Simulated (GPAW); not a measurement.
# Near-edge structure at the O K edge of MnO2 (Pyrolusite, P4_2/mnm)

What does one-electron theory with a core hole give for the O K edge of MnO2 (Pyrolusite, P4_2/mnm)?

Calculated with GPAW 26.7.0; X-ray absorption from dipole matrix elements to empty bands, plane-wave PAW LDA.

### Step 1. Starting point

Symmetry: P4_2/mnm, No. 136, tetragonal system. Conventional cell: a = 4.398 Å, b = 4.398 Å, c = 2.873 Å, α = 90.00°, β = 90.00°, γ = 90.00°. Nearest to Mn lie 6 O at 1.88 to 1.90 Å. Nearest to O lie 3 Mn at 1.88 to 1.90 Å. Farther neighbours and most contacts between anions are not listed.

Coordinates:

```cif
data_structure
_symmetry_space_group_name_H-M 'P 1'
_symmetry_Int_Tables_number 1
_cell_length_a 4.3983
_cell_length_b 4.3983
_cell_length_c 2.8730
_cell_angle_alpha 90.000
_cell_angle_beta 90.000
_cell_angle_gamma 90.000
_cell_volume 55.58
loop_
_atom_site_label
_atom_site_type_symbol
_atom_site_fract_x
_atom_site_fract_y
_atom_site_fract_z
_atom_site_occupancy
Mn1 Mn 0.50000 0.50000 0.50000 1
Mn2 Mn 0.00000 0.00000 0.00000 1
O3 O 0.80515 0.19485 0.50000 1
O4 O 0.69485 0.69485 0.00000 1
O5 O 0.19485 0.80515 0.50000 1
O6 O 0.30515 0.30515 0.00000 1
```

### Step 2. Ground state of the crystal

The ground state comes first: it tells whether the system has a gap, which decides how the excited electron is treated.

scf.py reads:

```python
import numpy as np
from ase import Atoms
from ase.parallel import parprint, paropen
from gpaw import GPAW, PW, FermiDirac, Mixer, MixerDif, setup_paths
from gpaw.test import gen
setup_paths.insert(0, '.')
gen('O', name='nch1s', xcname='LDA', corehole=(1, 0, 0), write_xml=True)
from gpaw.mpi import world
world.barrier()

atoms = Atoms('Mn2O4',
    cell=[[4.3983, 0, 0],
     [0, 4.3983, 0],
     [0, 0, 2.873]],
    scaled_positions=[[0.5, 0.5, 0.5],
     [0, 0, 0],
     [0.80515, 0.19485, 0.5],
     [0.69485, 0.69485, 0],
     [0.19485, 0.80515, 0.5],
     [0.30515, 0.30515, 0]],
    magmoms=[4.0, -4.0, 0.0, 0.0, 0.0, 0.0],
    pbc=True)
atoms.calc = calc = GPAW(legacy_gpaw=True, mode=PW(500, force_complex_dtype=True), xc='LDA', setups={2: 'nch1s'},
    kpts={'size': (6, 6, 9), 'gamma': True}, occupations=FermiDirac(0.05),
    charge=0, mixer=MixerDif(0.05, 8, 50), maxiter=150,
    convergence={'density': 0.0001, 'eigenstates': 1e-6}, txt='scf.txt')
energy = atoms.get_potential_energy() + calc.get_reference_energy()
ef = calc.get_fermi_level()
out = dict(energy=energy, fermi=ef, forces=atoms.get_forces().tolist(), magmoms=atoms.get_magnetic_moments().tolist())
parprint(f'all-electron energy {energy:.4f} eV, Fermi level {ef:.4f} eV')
ev = np.array([[calc.get_eigenvalues(k, s) for k in range(len(calc.get_ibz_k_points()))] for s in range(calc.get_number_of_spins())])
out['homo'], out['lumo'], out['counts'] = ev[ev < ef].max(), ev[ev > ef].min(), sorted(set((ev < ef).sum((0, 2)).tolist()))
out['filled'] = (ev[:, 0] < ef).sum(1).tolist()
import json
with paropen('out.json', 'w') as f:
    json.dump(out, f)
```

On the command line:

```bash
$ OMP_NUM_THREADS=1 mpirun -n 4 gpaw python scf.py
```

Numbers of over 12 decimals in the logs are rounded to 6 here.

The program printed:

```text
Input parameters:
  convergence: {density: 0.0001,
                eigenstates: 1e-06}
  kpts: {gamma: True,
         size: (6, 6, 9)}
  maxiter: 150
  mixer: {backend: pulay,
          beta: 0.05,
          method: difference,
          nmaxold: 8,
          weight: 50}
  mode: {ecut: 500.0,
         force_complex_dtype: True,
         name: pw}
  occupations: {fixmagmom: False,
                name: fermi-dirac,
                width: 0.05}
  setups: {2: nch1s}

Initialize ...

[... PAW data sets ...]

Reference energy: -71022.576221  # eV

Spin-polarized calculation.
Initial magnetic moment: 0.000000

[... convergence settings ...]
Symmetries present (total): 4
  [... symmetry matrices ...]

324 k-points: 6 x 6 x 9 Monkhorst-Pack grid + [1/12,1/12,0.000000]
65 k-points in the irreducible part of the Brillouin zone
       k-points in crystal coordinates                weights
   0:     0.00000000    0.00000000    0.00000000          1/324
   1:     0.00000000    0.00000000    0.11111111          2/324
   2:     0.00000000    0.00000000    0.22222222          2/324
   3:     0.00000000    0.00000000    0.33333333          2/324
   4:     0.00000000    0.00000000    0.44444444          2/324
   5:     0.16666667   -0.16666667    0.00000000          2/324
   6:     0.16666667   -0.16666667    0.11111111          4/324
   7:     0.16666667   -0.16666667    0.22222222          4/324
   8:     0.16666667   -0.16666667    0.33333333          4/324
   9:     0.16666667   -0.16666667    0.44444444          4/324
          ...
  64:     0.50000000    0.50000000    0.44444444          2/324

Wave functions: Plane wave expansion
  Cutoff energy: 500.000 eV
  Number of coefficients (min, max): 1388, 1440
  Pulay-stress correction: 0.000000 eV/Ang^3 (de/decut=0.000000)
  Using FFTW library
  Wavefunction extrapolation:
    Improved wavefunction reuse through dual PAW basis

Occupation numbers: Fermi-Dirac:
  width: 0.0500  # eV

Eigensolver
   Davidson(niter=2)

Densities:
  Coarse grid: 24*24*15 grid
  Fine grid: 48*48*30 grid
  Total Charge: 0.000000

Density mixing:
  Method: difference
  Backend: pulay
  Linear mixing parameter: 0.05
  old densities: 8
  Width of damping distribution: 1.1
  Damping of long wavelength oscillations: 50

[... Hamiltonian set-up ...]
Number of atoms: 6
Number of atomic orbitals: 42
Number of bands in calculation: 37
Number of valence electrons: 54
Bands to converge: occupied

... initialized

Initializing position-dependent things.

Density initialized from atomic densities
Creating initial wave functions:
  37 bands from LCAO basis set

Positions:
   0 Mn     2.199150    2.199150    1.436500    ( 0.0000,  0.0000,  4.0000)
   1 Mn     0.000000    0.000000    0.000000    ( 0.0000,  0.0000, -4.0000)
   2 O      3.541291    0.857009    1.436500    ( 0.0000,  0.0000,  0.0000)
   3 O      3.056159    3.056159    0.000000    ( 0.0000,  0.0000,  0.0000)
   4 O      0.857009    3.541291    1.436500    ( 0.0000,  0.0000,  0.0000)
   5 O      1.342141    1.342141    0.000000    ( 0.0000,  0.0000,  0.0000)

Unit cell:
           periodic     x           y           z      points  spacing
  1. axis:    yes    4.398300    0.000000    0.000000    24     0.1833
  2. axis:    yes    0.000000    4.398300    0.000000    24     0.1833
  3. axis:    yes    0.000000    0.000000    2.873000    15     0.1915

  Lengths:   4.398300   4.398300   2.873000
  Angles:   90.000000  90.000000  90.000000

Effective grid spacing dv^(1/3) = 0.1860

iter:   1   -58.503424                   -0.0000
iter:   2   -56.938617   -1.06  -1.09    -0.0000
iter:   3   -54.247871   -0.86  -1.16    -0.0000
iter:   4   -54.133554   -2.68  -1.56    -0.0000
iter:   5   -55.184184   -1.27  -1.55    -0.0000
iter:   6   -54.139238   -1.94  -1.43    -0.0000
iter:   7   -54.027022   -1.72  -1.94    +0.0001
iter:   8   -53.892346   -2.51  -1.94    +0.0001
iter:   9   -53.891422   -3.85  -2.77    -0.0003
iter:  10   -53.890660c  -4.62  -2.69    -0.0005
iter:  11   -53.894020c  -4.11  -2.82    -0.0006
iter:  12   -53.895699c  -4.87  -3.71    +0.0000
iter:  13   -53.895961c  -5.24  -3.24    +0.0003
iter:  14   -53.896002c  -5.91  -3.06    +0.0004
iter:  15   -53.895683c  -5.41  -2.99    +0.0004
iter:  16   -53.895552c  -5.87  -3.14    +0.0004
iter:  17   -53.895507c  -6.72c -3.34    +0.0009
iter:  18   -53.895597c  -6.61c -3.38    +0.0005
iter:  19   -53.895660c  -6.72c -3.34    +0.0002
iter:  20   -53.895685c  -7.26c -3.34    +0.0001
iter:  21   -53.895667c  -6.99c -3.33    +0.0002
iter:  22   -53.895693c  -5.13  -3.41    +0.0002
iter:  23   -53.895655c  -6.77c -4.26c   +0.0002

Converged after 23 iterations.

Dipole moment: (0.000000, -0.000000, 0.000000) |e|*Ang

Total magnetic moment: (0.000000, 0.000000, 0.000203)
Local magnetic moments:
   0 Mn ( 0.000000,  0.000000,  2.342860)
   1 Mn ( 0.000000,  0.000000, -2.343092)
   2 O  ( 0.000000,  0.000000, -0.033978)
   3 O  ( 0.000000,  0.000000,  0.034141)
   4 O  ( 0.000000,  0.000000, -0.033978)
   5 O  ( 0.000000,  0.000000,  0.034141)

Energy contributions relative to reference atoms: (reference = -71022.576221)

Kinetic:        +17.161859
Potential:      -22.148093
External:        +0.000000
XC:             -49.059521
Entropy (-ST):   -0.014581
Local:           +0.157392
SIC:             +0.000000
--------------------------
Free energy:    -53.902945
Extrapolated:   -53.895655

Spin contamination: 2.570281 electrons
Showing only first 2 kpts
                      Up                     Down
 Kpt  Band  Eigenvalues  Occupancy  Eigenvalues  Occupancy
  0    25      4.75855    1.00000      4.75875    1.00000
  0    26      5.45476    0.99998      5.45519    0.99998
  0    27      5.61510    0.99947      5.61480    0.99947
  0    28      6.10831    0.08960      6.10776    0.09050

  1    25      5.09844    1.00000      5.09884    1.00000
  1    26      5.26832    1.00000      5.26872    1.00000
  1    27      5.78510    0.98441      5.78487    0.98448
  1    28      6.44957    0.00011      6.44918    0.00011

Fermi level: 5.99238

No gap
No difference between direct/indirect transitions

Forces in eV/Ang:
  0 Mn   -0.00000    0.00000    0.00000
  1 Mn    0.00000   -0.00000    0.00000
  2 O    -0.04881    0.04881    0.00000
  3 O     0.04885    0.04885    0.00000
  4 O     0.04881   -0.04881    0.00000
  5 O    -0.04885   -0.04885    0.00000
Scalar-relativistic atomic LDA calculation for O (Oxygen, Z=8)
Core hole in 1s state (1s occupation: 2.0)
300 radial gridpoints.
|------------------------------------------------|
|------------------------------------------------|
[... the atom generator's iteration count ...]

Energy contributions:
-------------------------
Kinetic:      +74.266897
XC:            -7.772280
Potential:   -141.018865
-------------------------
Total:        -74.524248

state      eigenvalue         ekin         rmax
-----------------------------------------------
1s^2.0 :   -18.772897    28.821965        0.130
2s^2.0 :    -0.872866     3.204810        0.874
2p^4.0 :    -0.337925     2.553337        0.813
-----------------------------------------------
(units: Bohr and Hartree)

Generating PAW setup
Kinetic energy of the core from tauc = 57.689706
Cutoffs:
rc(s)=1.300
rc(p)=1.130
rc(d)=1.170
rc(vbar)=1.300
rc(comp)=1.260
rc(nct)=1.300

Kinetic energy of the core states: 57.643930
Charge: 0.0
Core electrons: 2.0
Valence electrons: 6.0
Pseudo-core charge: 0.000776
Shape function alpha=6.299
Pseudo-electron charge 5.666261
state    eigenvalue         norm
--------------------------------
2s(2) :    -0.872866     1.079797
*s    :     0.127134
2p(4) :    -0.337925     0.876472
*p    :     0.662075
*d    :     0.000000
--------------------------------

Diagonalizing with gridspacing h=0.050

state   all-electron     PAW
-------------------------------
2s:      -0.872866    -0.873954
2p:      -0.337925    -0.341740
*d:                    0.050276
*f:                    0.077289
-------------------------------
all-electron energy -71076.4719 eV, Fermi level 5.9924 eV
```

Elapsed: 37 s, on 4 MPI ranks of AMD EPYC 9R14 (Zen 4), shared host; peak memory 0.26 GiB; 2.4 min of CPU time.

The mesh shows no gap, so the system is treated as a metal and the core electron is put at the Fermi level (neutral cell).

Site moments (μB): 2.34, -2.34, -0.03, 0.03, -0.03, 0.03.

### Step 3. Supercell without a hole, the energy reference

The photon energy needs a difference of total energies, so the cell and mesh of the coming hole run are first run without a hole.

Edit scf.py of step 2 so:

```diff
@@ -10,16 +10,22 @@
 
-atoms = Atoms('Mn2O4',
-    cell=[[4.3983, 0, 0],
-     [0, 4.3983, 0],
-     [0, 0, 2.873]],
-    scaled_positions=[[0.5, 0.5, 0.5],
+atoms = Atoms('Mn4O8',
+    cell=[[4.3983, 0, 2.873],
+     [0, 4.3983, 2.873],
+     [-4.3983, 0, 2.873]],
+    scaled_positions=[[0.25, 0.5, 0.75],
+     [0.75, 0.5, 0.25],
      [0, 0, 0],
-     [0.80515, 0.19485, 0.5],
-     [0.69485, 0.69485, 0],
-     [0.19485, 0.80515, 0.5],
-     [0.30515, 0.30515, 0]],
-    magmoms=[4.0, -4.0, 0.0, 0.0, 0.0, 0.0],
+     [0.5, 0, 0.5],
+     [0.55515, 0.19485, 0.75],
+     [0.05515, 0.19485, 0.25],
+     [0, 0.69485, 0.30515],
+     [0.5, 0.69485, 0.80515],
+     [0.94485, 0.80515, 0.75],
+     [0.44485, 0.80515, 0.25],
+     [0, 0.30515, 0.69485],
+     [0.5, 0.30515, 0.19485]],
+    magmoms=[4.0, 4.0, -4.0, -4.0, 0.0, 0.0, 0.0, 0.0, 0.0, 0.0, 0.0, 0.0],
     pbc=True)
-atoms.calc = calc = GPAW(legacy_gpaw=True, mode=PW(500, force_complex_dtype=True), xc='LDA', setups={2: 'nch1s'},
-    kpts={'size': (6, 6, 9), 'gamma': True}, occupations=FermiDirac(0.05),
+atoms.calc = calc = GPAW(legacy_gpaw=True, mode=PW(500, force_complex_dtype=True), xc='LDA', setups={4: 'nch1s'},
+    kpts={'size': (4, 4, 4), 'gamma': True}, occupations=FermiDirac(0.1),
     charge=0, mixer=MixerDif(0.05, 8, 50), maxiter=150,
```

The program printed:

```text
Input parameters:
  convergence: {density: 0.0001,
                eigenstates: 1e-06}
  kpts: {gamma: True,
         size: (4, 4, 4)}
  maxiter: 150
  mixer: {backend: pulay,
          beta: 0.05,
          method: difference,
          nmaxold: 8,
          weight: 50}
  mode: {ecut: 500.0,
         force_complex_dtype: True,
         name: pw}
  occupations: {fixmagmom: False,
                name: fermi-dirac,
[...]
2s(2) :    -0.872866     1.079797
*s    :     0.127134
2p(4) :    -0.337925     0.876472
*p    :     0.662075
*d    :     0.000000
--------------------------------

Diagonalizing with gridspacing h=0.050

state   all-electron     PAW
-------------------------------
2s:      -0.872866    -0.873954
2p:      -0.337925    -0.341740
*d:                    0.050276
*f:                    0.077289
-------------------------------
all-electron energy -142152.9713 eV, Fermi level 6.0052 eV
[key lines of the parts left out:]
Converged after 22 iterations.
Dipole moment: (-0.000002, -0.000000, -0.000003) |e|*Ang
Free energy:   -107.879546
Fermi level: 6.00520
```

The job ended after 63 s (4 MPI ranks; peak memory 0.39 GiB).

Reference energy: -142152.971 eV with the cores included.

(Continued in part 2 of 3.)

[Banner, clock and machine lines of the logs are left out without a mark of their own.]

[Logs are printed without paths, hosts, clocks, repeated set-up lines and the standing remarks that a program may print on its own settings, such as how far it seeks lower states.]

[Hosts, paths, dates, database ids (printed as entryN), source tags and the programs' standing remarks are cut or masked in the printed files.]

[Lists of maxima count a maximum above −3 eV only where it reaches 4 % of the highest in the window and stands out from its surroundings by 2 % of it (1.5 % where it reaches 55 %); shoulders and weaker maxima are passed over, and of the rest the first, up to two pre-edge ones and the few strongest are named.]
